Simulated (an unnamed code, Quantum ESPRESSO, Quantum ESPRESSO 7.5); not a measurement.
## Band edges of In2S2, 1 layer under strain

Wanted: deformation of the bands of In2S2, 1 layer, driven from Python.

Main program and level: Quantum ESPRESSO 7.5; plane-wave DFT, PBE, GBRV ultrasoft pseudopotentials (geometry by the unnamed code with PAW datasets; geometry under PBE).

### 1. The structure

The cell holds 4 atoms: 2 S and 2 In. Its edges and angles: a = 3.900 Å, b = 3.900 Å, c = 20.013 Å, α = 90.0°, β = 90.0°, γ = 120.0°. It derives from In2S2. Vacuum lies along c.

### 2. Geometry from the unnamed code

A relaxation in the unnamed code fixes the structure of this slab for the runs on it.

Contents of input.yaml:

```yaml
crystal:
  lattice:
    - [3.9, 0.0, 0.0]
    - [-1.95, 3.3774990748, 0.0]
    - [0.0, 0.0, 20.0125560982]
  atoms:
    - { symbol: S, position: [0.3333333333, 0.6666666667, 0.3747647209] }
    - { symbol: In, position: [0.0, 0.0, 0.4290445462] }
    - { symbol: In, position: [0.0, 0.0, 0.5709554538] }
    - { symbol: S, position: [0.3333333333, 0.6666666667, 0.6252352791] }
kpoints:
  mp_grid: { grid: [12, 12, 1] }
hamiltonian:
  xc: pbe
scf:
  occupations: { method: fermi_dirac, width: 0.05 }
  convergence: { dr2_threshold: 1.0e-08 }
efield:
  axis: 3
  dipole_correction: true
  ramp_position: 0.97
  ramp_width: 0.04
relax:
  f_tol: 0.01
  cell: { fix: [c, alpha, beta] }
output:
  write_potential: true
  write_density: true
  volumetric_format: npy
```

Command:

```console
> dft run input.yaml --threads 2 --pin off --max-ram 4096MiB --backend cpu --events-out ev --progress --plain --runs-dir out
```

The runs that follow: running the series; running the series: vdW-DF-cx, GBRV ultrasoft; worked from the printed numbers. Settings of the main run: cutoff 40 Ry, smearing, fd smearing, smearing width 0.002 Ry, SCF threshold 1.00e-9, maxstep 100, strains (-0.03, -0.015, 0, 0.015, 0.03), filled 19, k 12, k2 12, gbrv-pbe-1.5 potentials, 12×12×1 k-mesh, assume isolated esm, esm bc bc1.

Q: Predict the C11 + C12, heights clamped, PBE, GBRV ultrasoft; and gap on the mesh at zero strain, PBE, GBRV ultrasoft.

The sheet's biaxial stiffness comes to 114 N/m and its gap at zero strain to 1.64 eV (PBE, GBRV ultrasoft). From −3 % to +3 % the gap on the mesh goes from 2.01 to 1.30 eV; it is indirect at every strain. Heights are clamped under strain, which makes a sheet with several atomic planes too stiff.

- C11 + C12, heights clamped, PBE, GBRV ultrasoft: 114 N/m
- gap on the mesh at zero strain, PBE, GBRV ultrasoft: 1.64 eV
- valence top below the vacuum at zero strain, PBE, GBRV ultrasoft: 6.34 eV
- shift of the valence top per unit biaxial strain, PBE, GBRV ultrasoft: 0.3 eV
- shift of the conduction bottom per unit biaxial strain, PBE, GBRV ultrasoft: -11.6 eV
- C11 + C12, heights clamped, vdW-DF-cx, GBRV ultrasoft (made under PBE): 109 N/m
- gap on the mesh at zero strain, vdW-DF-cx, GBRV ultrasoft (made under PBE): 1.59 eV
- valence top below the vacuum at zero strain, vdW-DF-cx, GBRV ultrasoft (made under PBE): 6.43 eV
- shift of the valence top per unit biaxial strain, vdW-DF-cx, GBRV ultrasoft (made under PBE): 0.5 eV
- shift of the conduction bottom per unit biaxial strain, vdW-DF-cx, GBRV ultrasoft (made under PBE): -11.2 eV

Zero strain is the PBE cell; under vdW-DF-cx the energy is lowest near -1.4 %, so its stiffness is taken away from its own minimum. Semilocal gaps are too small. Spin-orbit coupling is left out; depending on the atoms that carry the levels of interest, it can split and shift them by tens to hundreds of meV.

Run times and hardware (InS, k-mesh 12×12×1), on shared hosts:

| program | run | level | atoms | cutoff | hardware | wall time |
| --- | --- | --- | --- | --- | --- | --- |
| unnamed code | cell relaxation | PBE | 4 | 420 eV | 2 threads of Arm Neoverse V1 | 26 s |

[Logs are printed without paths, hosts, clocks, repeated set-up lines and the standing remarks that a program may print on its own settings, such as how far it seeks lower states.]

[Hosts, paths, dates, database ids (printed as entryN), source tags and the programs' standing remarks are cut or masked in the printed files.]

[Maps of the electrostatic potential energy from the unnamed code leave out the sawtooth potential of an applied field or a dipole correction, so their vacuum need not be flat; planar profiles and work functions include it.]
